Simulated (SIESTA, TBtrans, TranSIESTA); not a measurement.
# 3 layers of NaF(001) between Mo(100) leads (relaxed at zero bias, lead layers held): electron transport, part 4 of 4

Which level of theory is enough for the transmission of 3 layers of NaF(001) between Mo(100) leads (relaxed at zero bias, lead layers held)? The current runs along the third cell vector; the first and last atoms are layers of the leads.

SIESTA 5.4.2, TranSIESTA 5.4.2 and TBtrans 5.4.2; PBE, numerical atomic orbitals (DZP), PseudoDojo norm-conserving files converted to PSML; other levels are named step by step (the session's first sound run).

So far, conductance (G₀): step 6 (T(E) at 0 V) 6.5e-4; step 8 (case basis SZP, periodic cell) 8.0e-4; step 10 (LDA PseudoDojo norm-conserving, case functional LDA, periodic …) 0.00224.

## Step 11: The junction at zero bias

This step: PBE, numerical atomic orbitals (DZP), PseudoDojo norm-conserving files converted to PSML; periodic run of the junction (SIESTA 5.4.2).

 The transverse mesh named in this case acts in the transmission step alone.

Input file DEV.fdf:

```
SystemLabel DEV
NumberOfAtoms 19
NumberOfSpecies 3
%block ChemicalSpeciesLabel
  1 42 Mo
  2 9 F
  3 11 Na
%endblock ChemicalSpeciesLabel
LatticeConstant 1.0 Ang
%block LatticeVectors
  3.160000 0.000000 0.000000
  0.000000 3.160000 0.000000
  0.000000 0.000000 28.660000
%endblock LatticeVectors
AtomicCoordinatesFormat Ang
%block AtomicCoordinatesAndAtomicSpecies
  0.000000 0.000000 0.790000 1
  1.580000 1.580000 2.370000 1
  0.000000 0.000000 3.950000 1
  1.580000 1.580000 5.530000 1
  -0.000000 0.000000 7.175499 1
  1.580000 1.580000 8.604438 1
  1.580000 1.580000 11.062631 2
  0.000000 -0.000000 10.988524 3
  0.000000 0.000000 13.537515 2
  1.580000 1.580000 13.529637 3
  1.580000 1.580000 16.018139 2
  0.000000 0.000000 16.039411 3
  1.580000 1.580000 18.474200 1
  -0.000000 -0.000000 19.901539 1
  1.580000 1.580000 21.551291 1
  0.000000 0.000000 23.130000 1
  1.580000 1.580000 24.710000 1
  0.000000 0.000000 26.290000 1
  1.580000 1.580000 27.870000 1
%endblock AtomicCoordinatesAndAtomicSpecies
XC.Functional GGA
XC.Authors PBE
PAO.BasisSize DZP
PAO.EnergyShift 0.01 Ry
PAO.SplitNorm 0.15
Mesh.Cutoff 300 Ry
ElectronicTemperature 300 K
Spin non-polarized
MaxSCFIterations 200
SCF.MustConverge true
SCF.DM.Tolerance 0.0001
SCF.H.Tolerance 0.001 eV
SCF.Mixer.Method Pulay
SCF.Mixer.Weight 0.05
SCF.Mixer.History 10
WriteMullikenPop 1
%block kgrid.MonkhorstPack
  8 0 0 0.0
  0 8 0 0.0
  0 0 2 0.0
%endblock kgrid.MonkhorstPack
%block TS.Elecs
  Left
  Right
%endblock TS.Elecs
%block TS.Elec.Left
  HS ELEC.TSHS
  DM-init bulk
  chemical-potential Left
  semi-inf-direction -A3
  electrode-position 1
  bulk true
  Eta 0.0001 eV
  Out-of-core true
  tbt.Out-of-core false
%endblock TS.Elec.Left
%block TS.Elec.Right
  HS ELEC.TSHS
  DM-init bulk
  chemical-potential Right
  semi-inf-direction +A3
  electrode-position end -1
  bulk true
  Eta 0.0001 eV
  Out-of-core true
  tbt.Out-of-core false
%endblock TS.Elec.Right
%block TS.ChemPots
  Left
  Right
%endblock TS.ChemPots
%block TS.ChemPot.Left
  mu V/2
  contour.eq
    begin
      C-Left
      T-Left
    end
%endblock TS.ChemPot.Left
%block TS.Contour.C-Left
  part circle
  from -80.0 eV + V/2 to -10 kT + V/2
  points 40
  method g-legendre
%endblock TS.Contour.C-Left
%block TS.Contour.T-Left
  part tail
  from prev to inf
  points 10
  method g-fermi
%endblock TS.Contour.T-Left
%block TS.ChemPot.Right
  mu -V/2
  contour.eq
    begin
      C-Right
      T-Right
    end
%endblock TS.ChemPot.Right
%block TS.Contour.C-Right
  part circle
  from -80.0 eV - V/2 to -10 kT - V/2
  points 40
  method g-legendre
%endblock TS.Contour.C-Right
%block TS.Contour.T-Right
  part tail
  from prev to inf
  points 10
  method g-fermi
%endblock TS.Contour.T-Right
TS.Elecs.Neglect.Principal true
TS.Contours.Eq.Pole 2.5 eV
%block TS.Contours.nEq
  neq
%endblock TS.Contours.nEq
%block TS.Contour.nEq.neq
  part line
  from -|V|/2 - 5 kT to |V|/2 + 5 kT
  delta 0.02 eV
  method mid-rule
%endblock TS.Contour.nEq.neq
Diag.ParallelOverK true
SaveElectrostaticPotential true
DM.UseSaveDM true
SolutionMethod diagon
TS.HS.Save true
```

On the command line:

```sh
OMP_NUM_THREADS=1 mpirun -n 4 siesta DEV.fdf > dense.scf0.out
```

Output:

```text
[...]
initatomlists: Number of atoms, orbitals, and projectors:     19   313   297
siesta: k-grid: Number of k-points = 77
Attempting to read DM from file... Failed...
InitMesh: MESH = 36 x 36 x 300 = 388800
[...]
iscf     Eharris(eV)        E_KS(eV)     FreeEng(eV)     dDmax    Ef(eV) dHmax(eV)
[...]
scf:   24   -30597.220418   -30597.220417   -30597.242749  0.000146 -3.622889  0.002299
   scf:   25   -30597.220417   -30597.220417   -30597.242749  0.000072 -3.622989  0.001429
   scf:   26   -30597.220418   -30597.220417   -30597.242750  0.000150 -3.623141  0.000950
   scf:   27   -30597.220419   -30597.220418   -30597.242750  0.000072 -3.623177  0.000975
[...]
SCF Convergence by DM+H criterion
max |DM_out - DM_in|         :     0.0000724774
max |H_out - H_in|      (eV) :     0.0009748420
SCF cycle converged after 27 iterations
siesta:         Total =  -30597.220418
siesta:         Fermi =      -3.623177
Job completed
```

Run time: 92 s. Hardware: 4 MPI ranks of Arm Neoverse V2, shared host; peak memory 1.2 GiB.

Counted from each run's Fermi level, the end layer's on-site energies lie 0.040 eV from those of the bulk electrode, a small step on average.

## Step 12: Transmission at zero bias

This step: PBE, numerical atomic orbitals (DZP), PseudoDojo norm-conserving files converted to PSML; Hamiltonian of the periodic cell between leads' self-energies (TBtrans 5.4.2).

Input file TBT.fdf:

```
TS.Voltage 0 eV
TBT.HS DEV.TSHS
%block TBT.k
  32 0 0 0.0
  0 32 0 0.0
  0 0 1 0.0
%endblock TBT.k
%block TBT.Contour.line
  from -0.62 eV to 0.62 eV
  delta 0.04 eV
  method mid-rule
%endblock TBT.Contour.line
TBT.T.Bulk true
TBT.DOS.Gf true
TBT.T.Eig 0
TBT.Elecs.Eta 0.0001 eV
%include DEV.fdf
```

On the command line:

```sh
OMP_NUM_THREADS=1 mpirun -n 4 tbtrans TBT.fdf > dense.tbt0.out
```

Output:

```text
[set-up: chosen lines alone; mixer, timer, moment and ruler lines and repeats of a warning are left out throughout]
                           *  WELCOME TO TBtrans  *
reinit: Reading from file TBT.fdf
reinit: System Label: DEV
tbt: Number of transport k-points = 514
tbt: Electronic temperature (reference)             =  300.0000 K
tbt: No applied bias
tbt:           >> Electrodes <<
tbt: >> Left
tbt:   Chemical shift                               =    0.000000 eV
tbt:   Electronic temperature                       =  300.000000 K
[...]
Overlap          :  S(65,7456)|@R=2 = -0.528E-11
 Right principal cell is extending out with 64 elements:
    Atom 1 connects with atom 4
    Orbital 8 connects with orbital 65
    Hamiltonian value: |H(8,11237)|@R=-2 =  0.431E-06 eV
    Overlap          :  S(8,11237)|@R=-2 = -0.528E-11
Region (11): [A]-device
  [ 5 -- 15 ]
  [ 1 -- 4 ]
  [ 16 -- 19 ]
  [ 12 -- 15 ]
Region (3): [TRI] device region
tbt: [memory] sum of electrode and sparse: 8.856 MB
tbt: Estimated file size of DEV.TBT.nc: 19.228 MB
[...]
Currents (ensure entire Fermi function window):
Left -> Right, V [V] / I [A]:  0.00000     V /  0.00000     A
Left -> Right, V [V] / P [W]:  0.00000     V /  0.00000     W
```

Wall time 2.9 min (4 MPI ranks); peak memory 0.22 GiB.

One spin. Transmission against energy, zero at the Fermi level:

energy (eV), transmission and a bar:
```
   -0.600     0.0001 
   -0.560     0.0018 ##
   -0.520     0.0056 #######
   -0.480     0.0066 ########
   -0.440     0.0002 
   -0.400     0.0001 
   -0.360     0.0001 
   -0.320     0.0001 
   -0.280     0.0004 
   -0.240     0.0002 
   -0.200     0.0003 
   -0.160     0.0004 
   -0.120     0.0005 
   -0.080     0.0004 
   -0.040     0.0005 
    0.000     0.0006 #
    0.040     0.0005 #
    0.080     0.0007 #
    0.120     0.0011 #
    0.160     0.0011 #
    0.200     0.0013 #
    0.240     0.0015 ##
    0.280     0.0017 ##
    0.320     0.0025 ###
    0.360     0.0032 ####
    0.400     0.0040 #####
    0.440     0.0058 #######
    0.480     0.0089 ###########
    0.520     0.0170 ####################
    0.560     0.0208 #########################
    0.600     0.0252 ##############################
```

The conductance is 5.4e-4 G0, 17 % under that of the case periodic cell. Per area that is a resistance of 2.39 Ω µm².

## Step 13: Levels compared

This step: transmission of one junction over levels of basis, functional and code, with cost (SIESTA post-processed).

The levels are set side by side. They share one geometry, unless a row names other leads, so they differ by the settings that each row names.

Times from shared hosts; unsound rungs are left out. Ladder, by row:

| level | program | T at E_F, sum over listed spins | conductance (G0) | r.m.s. of T(E) from the first row | core-minutes, all zero-bias steps |
| --- | --- | --- | --- | --- | --- |
| periodic cell | TBtrans | 6.45e-4 | 6.48e-4 | 0 | 9.91 |
| basis SZP, periodic cell | TBtrans | 7.88e-4 | 7.99e-4 | 0.003294 | 4.91 |
| functional LDA, periodic cell | TBtrans | 0.002137 | 0.002237 | 0.01369 | 9.73 |
| periodic cell, transverse k mesh 32×32 | TBtrans | 5.60e-4 | 5.39e-4 | 0.00278 | 18.44 |

1e-10 stands for smaller values and for energies where a level's lead has no channel. Transmission against energy, zero at the Fermi level:

| energy (eV) | periodic cell | basis SZP, periodic cell | functional LDA, periodic cell | periodic cell, transverse k mesh … |
| --- | --- | --- | --- | --- |
| -0.600 | 1.7e-4 | 9.0e-4 | 6.4e-4 | 1.2e-4 |
| -0.520 | 1.0e-4 | 4.3e-4 | 1.7e-4 | 0.00561 |
| -0.480 | 0.0196 | 0.0108 | 0.0249 | 0.00656 |
| -0.440 | 1.1e-4 | 3.3e-4 | 1.5e-4 | 1.7e-4 |
| -0.360 | 6.5e-5 | 3.5e-4 | 1.1e-4 | 8.5e-5 |
| -0.280 | 5.0e-4 | 0.00129 | 6.8e-4 | 3.9e-4 |
| -0.240 | 1.9e-4 | 6.0e-4 | 3.8e-4 | 1.5e-4 |
| -0.200 | 8.1e-5 | 1.9e-4 | 2.8e-4 | 2.8e-4 |
| -0.120 | 4.3e-4 | 5.3e-4 | 0.00141 | 4.7e-4 |
| -0.040 | 5.6e-4 | 7.2e-4 | 0.00184 | 4.5e-4 |
| 0.000 | 6.5e-4 | 7.9e-4 | 0.00214 | 5.6e-4 |
| 0.040 | 7.6e-4 | 8.6e-4 | 0.00264 | 5.3e-4 |
| 0.120 | 8.4e-4 | 0.00137 | 0.00379 | 0.00111 |
| 0.200 | 0.00116 | 0.00160 | 0.00692 | 0.00128 |
| 0.240 | 0.00142 | 0.00190 | 0.0101 | 0.00151 |
| 0.280 | 0.00179 | 0.00243 | 0.0155 | 0.00175 |
| 0.360 | 0.00319 | 0.00416 | 0.0310 | 0.00322 |
| 0.440 | 0.00615 | 0.00911 | 0.0373 | 0.00583 |
| 0.480 | 0.00877 | 0.0143 | 0.0369 | 0.00892 |
| 0.520 | 0.0133 | 0.0230 | 0.0376 | 0.0170 |
| 0.600 | 0.0300 | 0.0332 | 0.0448 | 0.0252 |

## Step 14: Summary of results

```
conductance, periodic cell                                                           : 6.5e-4 G₀
conductance, basis SZP, periodic cell                                                : 8.0e-4 G₀
conductance, functional LDA, periodic cell                                           : 0.00224 G₀
conductance, periodic cell, transverse k mesh 32×32                                  : 5.4e-4 G₀
largest force component left on a free atom in the relaxation shown, at its settings : 0.0761 eV/Å
```

The conductance is 6.5e-4 G0 by periodic cell and spans 5.4e-4 (periodic cell, transverse k mesh 32×32) to 0.00224 G0 (functional LDA, periodic cell) over the 4 levels of the ladder counted here; side tests aren't counted. So the choice decides the result. In the case periodic cell the junction passes 0.038 % of what the lead's channels allow, which is tunnelling. Among rungs that give a conductance the cost spans 4.9 to 18 core-minutes on shared hosts, where costs within about 30 % count as alike and the number of cycles enters too; no other level comes within 10 % of the conductance by periodic cell. In the case periodic cell, transverse k mesh 32×32 T(E) doesn't run one way near the Fermi level; it lies from 4.0e-4 to 7.3e-4 within 0.08 eV. T(E) is not on one transverse mesh throughout (16×16 and 32×32), so differences between cases hold the meshes' errors too. The join to the bulk electrodes is poor in 1 of the transmission runs shown, as the density of states beside them shows, so differences of a few per cent between cases aren't significant. The barrier is strained to the lead's lattice, with one termination and registry; semilocal functionals give it too small a gap. Of the session's 16 records, 4 are not shown: repeated electrode runs and relaxations, cycles of the same form as earlier ones, some side tests of settings, or summaries that rest on unsound runs.

[Logs are printed without paths, hosts, clocks, repeated set-up lines and the standing remarks that a program may print on its own settings, such as how far it seeks lower states.]

[Hosts, paths, dates, database ids (printed as entryN), source tags and the programs' standing remarks are cut or masked in the printed files.]

[The hand estimate by Mott's formula is printed only where it lies within 25 % of the full integral.]
